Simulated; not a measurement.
**Se (171 atoms): melt and quench**

The cell holds 171 atoms: 171 Se. Its edges and angles: a = 17.694 Å, b = 17.403 Å, c = 16.312 Å, α = 90.9°, β = 92.9°, γ = 87.4°. 171 atoms (171 Se) packed at random in a cube at 4.3 g/cm^3 and pushed apart as soft spheres; a start for melting by ab initio MD, not an equilibrated structure.; then relaxed.

* method: Kohn-Sham DFT, PBE+D3(BJ), PAW (set soft_2, large core), plane waves
* program: unnamed code
* settings of one run: cutoff 420 eV, 1×1×1 k-mesh, Fermi-Dirac occupations, smearing width 0.05 eV, threads 32, repeats 1×1×1, PAW set soft 2
* cost: 7 runs, 32 min in all on 1 × NVIDIA GB200 with 32 threads of Arm Neoverse V2, shared host (the runs of this entry)
* notes: One k-point samples the zone, so gaps and level spacings can miss the band edges. The program’s warnings: datasets by core. Held at 300 K: counting bonds as in the table, 95 % of Se atoms have 2 bonded neighbours. Filled and empty levels are parted by 0.623 eV (at Γ alone); a semilocal functional tends to put such gaps too low. In a disordered cell it changes from sample to sample, and tail or defect levels can set it.
* mean temperature, second half (liquid at 1200 K): 1179 K
* temperature swing, second half (liquid at 1200 K): 51.83 K
* mean pressure, second half (liquid at 1200 K): 0.4165 GPa
* slope of the conserved energy against time, by least squares (liquid at 1200 K): -0.1128 meV/atom/ps
* mean temperature, second half (held at 300 K): 320.1 K
* temperature swing, second half (held at 300 K): 13.48 K
* slope of the conserved energy against time, by least squares (held at 300 K): -0.0606 meV/atom/ps
* energy change in the relaxation (cell and atoms relaxed): -62.53 meV/atom
* r.m.s. displacement (cell and atoms relaxed): 1.013 Å
* largest displacement (cell and atoms relaxed): 2.542 Å
* free energy per atom: -2578.4158 eV/atom
* density: 4.475 g/cm³
* pressure: 0.005724 GPa
* r.m.s. force component: 0.00933 eV/Å
* spacing of highest filled and lowest empty level: 0.6225 eV
* wall time of the 7 DFT runs: 32 min

Melting at 1600 K: by the end of the lags followed (0.20 ps), the atoms have a mean square displacement of 0.88 Å², too little over such short lags to show that the memory of the start is lost. Liquid at 1200 K: by the end of the lags followed (0.27 ps), the atoms have a mean square displacement of 1.4 Å², too little over such short lags to show that the memory of the start is lost.

[Hosts, paths, dates, database ids (printed as entryN), source tags and the programs' standing remarks are cut or masked in the printed files.]
